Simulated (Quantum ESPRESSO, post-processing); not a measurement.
# SnO2(110), rutile, stepped through the number of trilayers, part 6 of 12

Wanted: a table for SnO2(110), rutile against the number of trilayers, and what can be fitted to it.

Quantum ESPRESSO 7.5; plane-wave DFT, PBE, GBRV ultrasoft pseudopotentials.

So far. Step 4 (Relaxing the ions, 2 trilayers): The relaxation lowers the energy by 113 meV an atom. Step 8 (Potential by pp.x, 2 trilayers): The slope in the vacuum is 0.100 eV/Å for an applied 0.10 V/Å, as it should be.

## Step 10: Relaxing the ions, 2 trilayers: field 0.1 V/Å

Now the ions may follow the field.

The input, m0.r1.in:

```
&control
  prefix = 'm0.r1'
  outdir = './out'
  pseudo_dir = './pseudo'
  nstep = 90
  forc_conv_thr = 6e-05
  calculation = 'relax'
  tefield = .true.
  dipfield = .true.
  etot_conv_thr = 1e-07
/
&system
  ibrav = 0
  nat = 12
  ntyp = 2
  ecutwfc = 40
  ecutrho = 200
  occupations = 'fixed'
  edir = 3
  emaxpos = 0.97
  eopreg = 0.04
  eamp = 0.00194469
/
&electrons
  conv_thr = 1e-10
  mixing_beta = 0.4
  electron_maxstep = 120
/
&ions
/
ATOMIC_SPECIES
  O   15.9990  o_pbe_v1.2.uspp.F.UPF
  Sn  118.7100  sn_pbe_v1.4.uspp.F.UPF
CELL_PARAMETERS angstrom
  3.23390932600000 0.00000000000000 0.00000000000000
  0.00000000000000 6.80079986300000 0.00000000000000
  0.00000000000000 0.00000000000000 21.96918709345541
ATOMIC_POSITIONS crystal
  O   0.000000000000 0.500000000000 0.352946554000
  Sn  0.000000000000 0.000000000000 0.434496834000
  Sn  0.500000000000 0.500000000000 0.406282289700
  O   0.500000000000 0.813580472800 0.417007973100
  O   0.500000000000 0.186419527200 0.417007973100
  O   0.000000000000 0.500000000000 0.474383697000
  O   0.000000000000 0.000000000000 0.525616303000
  Sn  0.000000000000 0.500000000000 0.565503166000
  Sn  0.500000000000 0.000000000000 0.593717710300
  O   0.500000000000 0.313580472800 0.582992026900
  O   0.500000000000 0.686419527200 0.582992026900
  O   0.000000000000 0.000000000000 0.647053446000
K_POINTS automatic
  4 4 1 0 0 0
```

Started as:

```sh
$ OMP_NUM_THREADS=1 mpirun -n 8 pw.x -nk 1 -in m0.r1.in > m0.r1.out
```

Output:

```text
[banner, memory and clock lines left out]
Program PWSCF v.7.5 starts
[citation notice left out]

[...]
bravais-lattice index     =            0
     lattice parameter (alat)  =       6.1112  a.u.
     unit-cell volume          =    3260.6067 (a.u.)^3
     number of atoms/cell      =           12
     number of atomic types    =            2
     number of electrons       =       104.00
     number of Kohn-Sham states=           52
     kinetic-energy cutoff     =      40.0000  Ry
     charge density cutoff     =     200.0000  Ry
     scf convergence threshold =      1.0E-10
     mixing beta               =       0.4000
     number of iterations used =            8  plain     mixing
     energy convergence thresh.=      1.0E-07
     force convergence thresh. =      6.0E-05
     Exchange-correlation=  SLA  PW   PBX  PBC
                           (   1   4   3   4   0   0   0)
     nstep                     =           90

[...]
PseudoPot. # 1 for O  read from file:
     ./pseudo/o_pbe_v1.2.uspp.F.UPF
     Pseudo is Ultrasoft + core correction, Zval =  6.0
     Generated by new atomic code, or converted to UPF format
     Using radial grid of  737 points,  5 beta functions with:
                l(1) =   0
                l(2) =   0
                l(3) =   1
                l(4) =   1
                l(5) =   2
     Q(r) pseudized with  8 coefficients,  rinner =    0.900   0.900   0.900
                                                       0.900   0.900

     PseudoPot. # 2 for Sn read from file:
     ./pseudo/sn_pbe_v1.4.uspp.F.UPF
     Pseudo is Ultrasoft + core correction, Zval = 14.0
     Generated by new atomic code, or converted to UPF format
     Using radial grid of  891 points,  6 beta functions with:
                l(1) =   0
                l(2) =   0
                l(3) =   1
                l(4) =   1
                l(5) =   2
                l(6) =   2
     Q(r) pseudized with  8 coefficients,  rinner =    1.350   1.350   1.350
                                                       1.350   1.350

     atomic species   valence    mass     pseudopotential
     O                 6.00    15.99900     O ( 1.00)
     Sn               14.00   118.71000     Sn( 1.00)

     No symmetry found

[...]
number of k points=    10
[...]
Dense  grid:   155673 G-vectors     FFT dimensions: (  27,  60, 192)

     Smooth grid:   111449 G-vectors     FFT dimensions: (  25,  54, 180)

     Initial potential from superposition of free atoms

     starting charge      99.9998, renormalised to     104.0000

     negative rho (up, down):  7.365E-04 0.000E+00

     Adding external electric field

     Computed dipole along edir(3) :
        Dipole                0.0000 Ry au,          0.0000 Debye
        Dipole field          0.0000 Ry au,

        E field amplitude [Ha a.u.]:  1.9447E-03
        Potential amp.        0.1550 Ry
        Total length         39.8551 bohr

     Starting wfcs are   68 randomized atomic wfcs

     per-process dynamical memory:    38.4 Mb

     Self-consistent Calculation

     iteration #  1     ecut=    40.00 Ry     beta= 0.40
     Davidson diagonalization with overlap
     ethr =  1.00E-02,  avg # of iterations =  2.0

     negative rho (up, down):  2.618E-04 0.000E+00

     Adding external electric field

     Computed dipole along edir(3) :
        Dipole                0.1291 Ry au,          0.3281 Debye
        Dipole field          0.0005 Ry au,

        E field amplitude [Ha a.u.]:  1.9447E-03
        Potential amp.        0.1154 Ry
        Total length         39.8551 bohr

     total energy              =    -894.57564115 Ry
     estimated scf accuracy    <       3.64476533 Ry

     iteration #  2     ecut=    40.00 Ry     beta= 0.40
[...]
negative rho (up, down):  3.684E-04 0.000E+00

[...]
Dipole                0.1388 Ry au,          0.3529 Debye
[...]
E field amplitude [Ha a.u.]:  1.9447E-03
[...]
total energy              =    -895.40049992 Ry
     estimated scf accuracy    <       0.37215960 Ry

     iteration #  3     ecut=    40.00 Ry     beta= 0.40
[...]
negative rho (up, down):  5.894E-04 0.000E+00

[...]
Dipole                0.1376 Ry au,          0.3497 Debye
[...]
E field amplitude [Ha a.u.]:  1.9447E-03
[...]
total energy              =    -895.42086286 Ry
     estimated scf accuracy    <       0.06945552 Ry

     iteration #  4     ecut=    40.00 Ry     beta= 0.40
[...]
negative rho (up, down):  7.673E-04 0.000E+00

[...]
Dipole                0.1351 Ry au,          0.3433 Debye
[...]
E field amplitude [Ha a.u.]:  1.9447E-03
[...]
total energy              =    -895.43207124 Ry
     estimated scf accuracy    <       0.00797904 Ry

     iteration #  5     ecut=    40.00 Ry     beta= 0.40
[...]
negative rho (up, down):  8.237E-04 0.000E+00

[...]
Dipole                0.1427 Ry au,          0.3626 Debye
[...]
E field amplitude [Ha a.u.]:  1.9447E-03
[...]
total energy              =    -895.43357819 Ry
     estimated scf accuracy    <       0.00074603 Ry

     iteration #  6     ecut=    40.00 Ry     beta= 0.40
[...]
negative rho (up, down):  8.274E-04 0.000E+00

[...]
Dipole                0.1377 Ry au,          0.3501 Debye
[...]
E field amplitude [Ha a.u.]:  1.9447E-03
[...]
total energy              =    -895.43380485 Ry
     estimated scf accuracy    <       0.00031120 Ry

[...]
iteration # 15     ecut=    40.00 Ry     beta= 0.40
[...]
negative rho (up, down):  8.585E-04 0.000E+00

[...]
Dipole                0.1371 Ry au,          0.3485 Debye
[...]
one-electron contribution =   -6032.06940382 Ry
     hartree contribution      =    3052.15525438 Ry
     xc contribution           =    -230.94102377 Ry
     ewald contribution        =    2315.42179489 Ry
     electric field correction =      -0.00046087 Ry

     convergence has been achieved in  18 iterations

     negative rho (up, down):  8.588E-04 0.000E+00

     Forces acting on atoms (cartesian axes, Ry/au):

     atom    1 type  1   force =     0.00000001    0.00000000   -0.00173141
     atom    2 type  2   force =    -0.00000008    0.00000006    0.00268010
     atom    3 type  2   force =     0.00000004   -0.00000008    0.00296274
     atom    4 type  1   force =    -0.00000000   -0.00025297   -0.00096895
     atom    5 type  1   force =    -0.00000001    0.00025298   -0.00096895
     atom    6 type  1   force =    -0.00000003    0.00000000   -0.00198393
     atom    7 type  1   force =    -0.00000000   -0.00000000   -0.00198697
     atom    8 type  2   force =     0.00000005   -0.00000018    0.00268684
     atom    9 type  2   force =     0.00000004    0.00000016    0.00295020
     atom   10 type  1   force =     0.00000000    0.00031156   -0.00097671
     atom   11 type  1   force =    -0.00000001   -0.00031152   -0.00097669
     atom   12 type  1   force =    -0.00000000   -0.00000001   -0.00168626

     Total force =     0.007051     Total SCF correction =     0.000013

     BFGS Geometry Optimization
     Energy error            =      5.0E-05 Ry
     Gradient error          =      3.0E-03 Ry/Bohr

     number of scf cycles    =   1
     number of bfgs steps    =   0

     energy             new  =    -895.4338392012 Ry

     new trust radius        =       0.0029627411 bohr
     new conv_thr            =            1.0E-10 Ry

ATOMIC_POSITIONS (crystal)
O                0.0000000016        0.5000000002        0.3529048491
Sn              -0.0000000137        0.0000000046        0.4345613902
Sn               0.5000000066        0.4999999938        0.4063536540
O                0.4999999996        0.8135607891        0.4169846337
O                0.4999999991        0.1864392117        0.4169846338
O               -0.0000000052        0.5000000000        0.4743359096
O               -0.0000000002       -0.0000000002        0.5255684423
Sn               0.0000000076        0.4999999862        0.5655678845
Sn               0.5000000059        0.0000000124        0.5937887724
O                0.5000000002        0.3136047154        0.5829685006
O                0.4999999989        0.6863952872        0.5829685011
O               -0.0000000005       -0.0000000004        0.6470128287

[...]
NEW-OLD atomic charge density approx. for the potential

     negative rho (up, down):  8.589E-04 0.000E+00

     Adding external electric field

     Computed dipole along edir(3) :
        Dipole                0.1484 Ry au,          0.3772 Debye
        Dipole field          0.0006 Ry au,

        E field amplitude [Ha a.u.]:  1.9447E-03
        Potential amp.        0.1094 Ry
        Total length         39.8551 bohr

     per-process dynamical memory:    75.3 Mb

[...]
!    total energy              =    -895.43386731 Ry
[...]
Total force =     0.001687     Total SCF correction =     0.000022
[...]
number of bfgs steps    =   1
[...]
energy             new  =    -895.4338673067 Ry
[...]
new trust radius        =       0.0008225749 bohr
[...]
!    total energy              =    -895.43387002 Ry
[...]
Total force =     0.001153     Total SCF correction =     0.000001
[...]
number of bfgs steps    =   2
[...]
energy             new  =    -895.4338700155 Ry
[...]
new trust radius        =       0.0012039273 bohr
[...]
!    total energy              =    -895.43387233 Ry
[...]
Total force =     0.000914     Total SCF correction =     0.000007
[...]
number of bfgs steps    =   3
[...]
energy             new  =    -895.4338723345 Ry
[...]
new trust radius        =       0.0008960352 bohr
[...]
!    total energy              =    -895.43387334 Ry
[...]
Total force =     0.000676     Total SCF correction =     0.000004
[...]
number of bfgs steps    =   4
[...]
energy             new  =    -895.4338733385 Ry
[...]
new trust radius        =       0.0006799909 bohr
[...]
!    total energy              =    -895.43387388 Ry
[...]
Total force =     0.000425     Total SCF correction =     0.000011
[...]
number of bfgs steps    =   5
[...]
energy             new  =    -895.4338738776 Ry
[...]
new trust radius        =       0.0005636849 bohr
[...]
Self-consistent Calculation

     iteration #  1     ecut=    40.00 Ry     beta= 0.40
     Davidson diagonalization with overlap
     ethr =  1.00E-06,  avg # of iterations =  2.0

     Threshold (ethr) on eigenvalues was too large:
     Diagonalizing with lowered threshold

     Davidson diagonalization with overlap
     ethr =  8.60E-11,  avg # of iterations =  6.3

     negative rho (up, down):  8.589E-04 0.000E+00

     Adding external electric field

     Computed dipole along edir(3) :
        Dipole                0.1554 Ry au,          0.3950 Debye
        Dipole field          0.0006 Ry au,

        E field amplitude [Ha a.u.]:  1.9447E-03
        Potential amp.        0.1073 Ry
        Total length         39.8551 bohr

     total energy              =    -895.43387410 Ry
     estimated scf accuracy    <       0.00000014 Ry

[...]
iteration # 10     ecut=    40.00 Ry     beta= 0.40
[...]
negative rho (up, down):  8.589E-04 0.000E+00

[...]
Dipole                0.1550 Ry au,          0.3940 Debye
[...]
E field amplitude [Ha a.u.]:  1.9447E-03
[...]
End of self-consistent calculation

          k = 0.0000 0.0000 0.0000 ( 13919 PWs)   bands (ev):

   -23.7399 -23.7263 -23.1776 -23.1579 -23.1374 -23.1238 -23.1198 -23.1077
   -23.0248 -23.0124 -22.8582 -22.7676 -22.3021 -22.2718 -22.2586 -22.2321
   -22.2311 -22.2040 -22.1073 -22.0777 -20.8433 -20.1256 -19.5647 -19.5251
   -19.3139 -18.6016 -18.1431 -18.0609  -9.8269  -8.4808  -7.8820  -6.1836
    -6.0239  -6.0087  -5.9026  -5.7326  -5.3094  -4.8339  -4.7507  -4.6991
    -4.3690  -4.1311  -4.1048  -4.0506  -3.8023  -3.2846  -3.1963  -3.1608
    -3.1300  -2.9956  -2.6788  -2.4858

          k = 0.0000 0.1189 0.0000 ( 13892 PWs)   bands (ev):

   -23.7268 -23.7145 -23.1766 -23.1599 -23.1438 -23.1307 -23.1194 -23.1073
   -23.0249 -23.0124 -22.8477 -22.7822 -22.3003 -22.2716 -22.2586 -22.2320
   -22.2309 -22.2039 -22.1079 -22.0783 -20.7687 -20.2134 -19.8450 -19.6360
   -18.9596 -18.6179 -18.0690 -18.0305  -9.6676  -8.5471  -8.1139  -6.9173
    -5.9163  -5.8420  -5.6852  -5.6687  -5.1520  -4.8681  -4.6667  -4.6297
    -4.6021  -4.0052  -3.9905  -3.9577  -3.9005  -3.3840  -3.1832  -3.1626
    -3.1348  -2.9820  -2.7049  -2.5693

[...]
highest occupied level (ev):    -2.4695

!    total energy              =    -895.43387412 Ry
     estimated scf accuracy    <          1.2E-13 Ry

     The total energy is the sum of the following terms:
     one-electron contribution =   -6032.01444948 Ry
     hartree contribution      =    3052.12762869 Ry
     xc contribution           =    -230.94096839 Ry
     ewald contribution        =    2315.39442536 Ry
     electric
```

Wall time 4.4 min (8 MPI ranks of Arm Neoverse V2, shared host); peak memory 1.3 GiB; 35 min of CPU time.

No atom moved by 0.005 Å in the relaxation.

Numbers from this step:

| Item | Value |
| --- | --- |
| free energy | -12182.9985 eV |
| dipole along the normal | 0.08211 e·Å |
| valence top, on the run's zero | -2.470 eV |

## Step 11: Electrostatic potential, 2 trilayers

The input, m0.r1.pot.in:

```
&inputpp
  prefix = 'm0.r1'
  outdir = './out'
  filplot = 'm0.r1.pot.dat'
  plot_num = 11
/
```

Started as:

```sh
$ OMP_NUM_THREADS=1 mpirun -n 8 pp.x -in m0.r1.pot.in > m0.r1.pot.out
```

Output:

```text
[banner, memory and clock lines left out]
Program POST-PROC v.7.5 starts
[citation notice left out]

[...]
./out/m0.r1.save/

[...]
negative rho (up, down):  8.589E-04 0.000E+00

     Adding external electric field

     Computed dipole along edir(3) :
        Dipole                0.1552 Ry au,          0.3944 Debye
        Dipole field          0.0006 Ry au,

        E field amplitude [Ha a.u.]:  1.9447E-03
        Potential amp.        0.1073 Ry
        Total length         39.8551 bohr

     Calling punch_plot, plot_num =  11

     Adding external electric field

     Computed dipole along edir(3) :
        Dipole                0.1552 Ry au,          0.3944 Debye
        Dipole field          0.0006 Ry au,

        E field amplitude [Ha a.u.]:  1.9447E-03
        Potential amp.        0.1073 Ry
        Total length         39.8551 bohr

     Writing data to file  m0.r1.pot.dat
     Message from routine chdens:
     namelist plot not found or invalid, exiting
```

The job ended after 0.92 s (8 MPI ranks; peak memory 0.13 GiB; 6.6 s of CPU time).

This step gave:

| Quantity | Value |
| --- | --- |
| upper vacuum line continued to the top atoms, over the valence top | 7.709 eV |
| lower vacuum line continued to the bottom atoms, over the valence top | 7.738 eV |

Electrostatic potential energy of an electron, with the sawtooth; zero at the highest filled level of the SCF mesh. Potential energy, planar mean against z:

| z (Å) | potential energy, planar mean (eV) |
| --- | --- |
| 0.0 | 7.34 |
| 0.5 | 7.01 |
| 1.0 | 7.06 |
| 1.5 | 7.11 |
| 2.0 | 7.16 |
| 2.5 | 7.21 |
| 3.0 | 7.26 |
| 3.5 | 7.31 |
| 4.0 | 7.36 |
| 4.5 | 7.41 |
| 5.0 | 7.46 |
| 5.5 | 7.51 |
| 6.0 | 7.54 |
| 6.5 | 7.49 |
| 7.0 | 6.96 |
| 7.5 | 3.72 |
| 8.0 | 1.09 |
| 8.5 | -3.39 |
| 9.0 | -14.9 |
| 9.5 | -12.5 |
| 10.0 | -3.97 |
| 10.5 | -0.112 |
| 11.0 | 3.56 |
| 11.5 | -0.353 |
| 12.0 | -4.15 |
| 12.5 | -13.2 |
| 13.0 | -14.3 |
| 13.5 | -2.87 |
| 14.0 | 1.15 |
| 14.5 | 4.10 |
| 15.0 | 7.18 |
| 15.5 | 7.73 |
| 16.0 | 7.87 |
| 16.5 | 7.93 |
| 17.0 | 7.99 |
| 17.5 | 8.04 |
| 18.0 | 8.09 |
| 18.5 | 8.14 |
| 19.0 | 8.19 |
| 19.5 | 8.24 |
| 20.0 | 8.29 |
| 20.5 | 8.34 |
| 21.0 | 8.39 |
| 21.5 | 8.11 |

The slope in the vacuum is 0.100 eV/Å for an applied 0.10 V/Å, as it should be.

## Step 12: Response between 0 and 0.1 V/A, ions free, 2 trilayers

The response with the ions free follows from the relaxed dipole.

This step gave:

| Property | Result |
| --- | --- |
| polarisability a cell | 11.82 Å³ |
| sheet polarisability 4πα/A | 6.756 Å |

Change of the potential energy, second field less first against z:

```csv
z (Å),"change of the potential energy, second field less first (eV)"
0,-0.380
1,-0.660
2,-0.560
3,-0.460
4,-0.360
5,-0.261
6,-0.162
7,-0.0713
8,0.00171
9,-0.0217
10,-0.0341
11,8.7e-4
12,0.0337
13,0.0232
14,9.2e-4
15,0.0736
16,0.165
17,0.264
18,0.364
19,0.464
20,0.564
21,0.664
```

[end of part 6 of 12]

[Logs are printed without paths, hosts, clocks, repeated set-up lines and the standing remarks that a program may print on its own settings, such as how far it seeks lower states.]

[Hosts, paths, dates, database ids (printed as entryN), source tags and the programs' standing remarks are cut or masked in the printed files.]

[Maps of the electrostatic potential energy from the unnamed code leave out the sawtooth potential of an applied field or a dipole correction, so their vacuum need not be flat; planar profiles and work functions include it.]
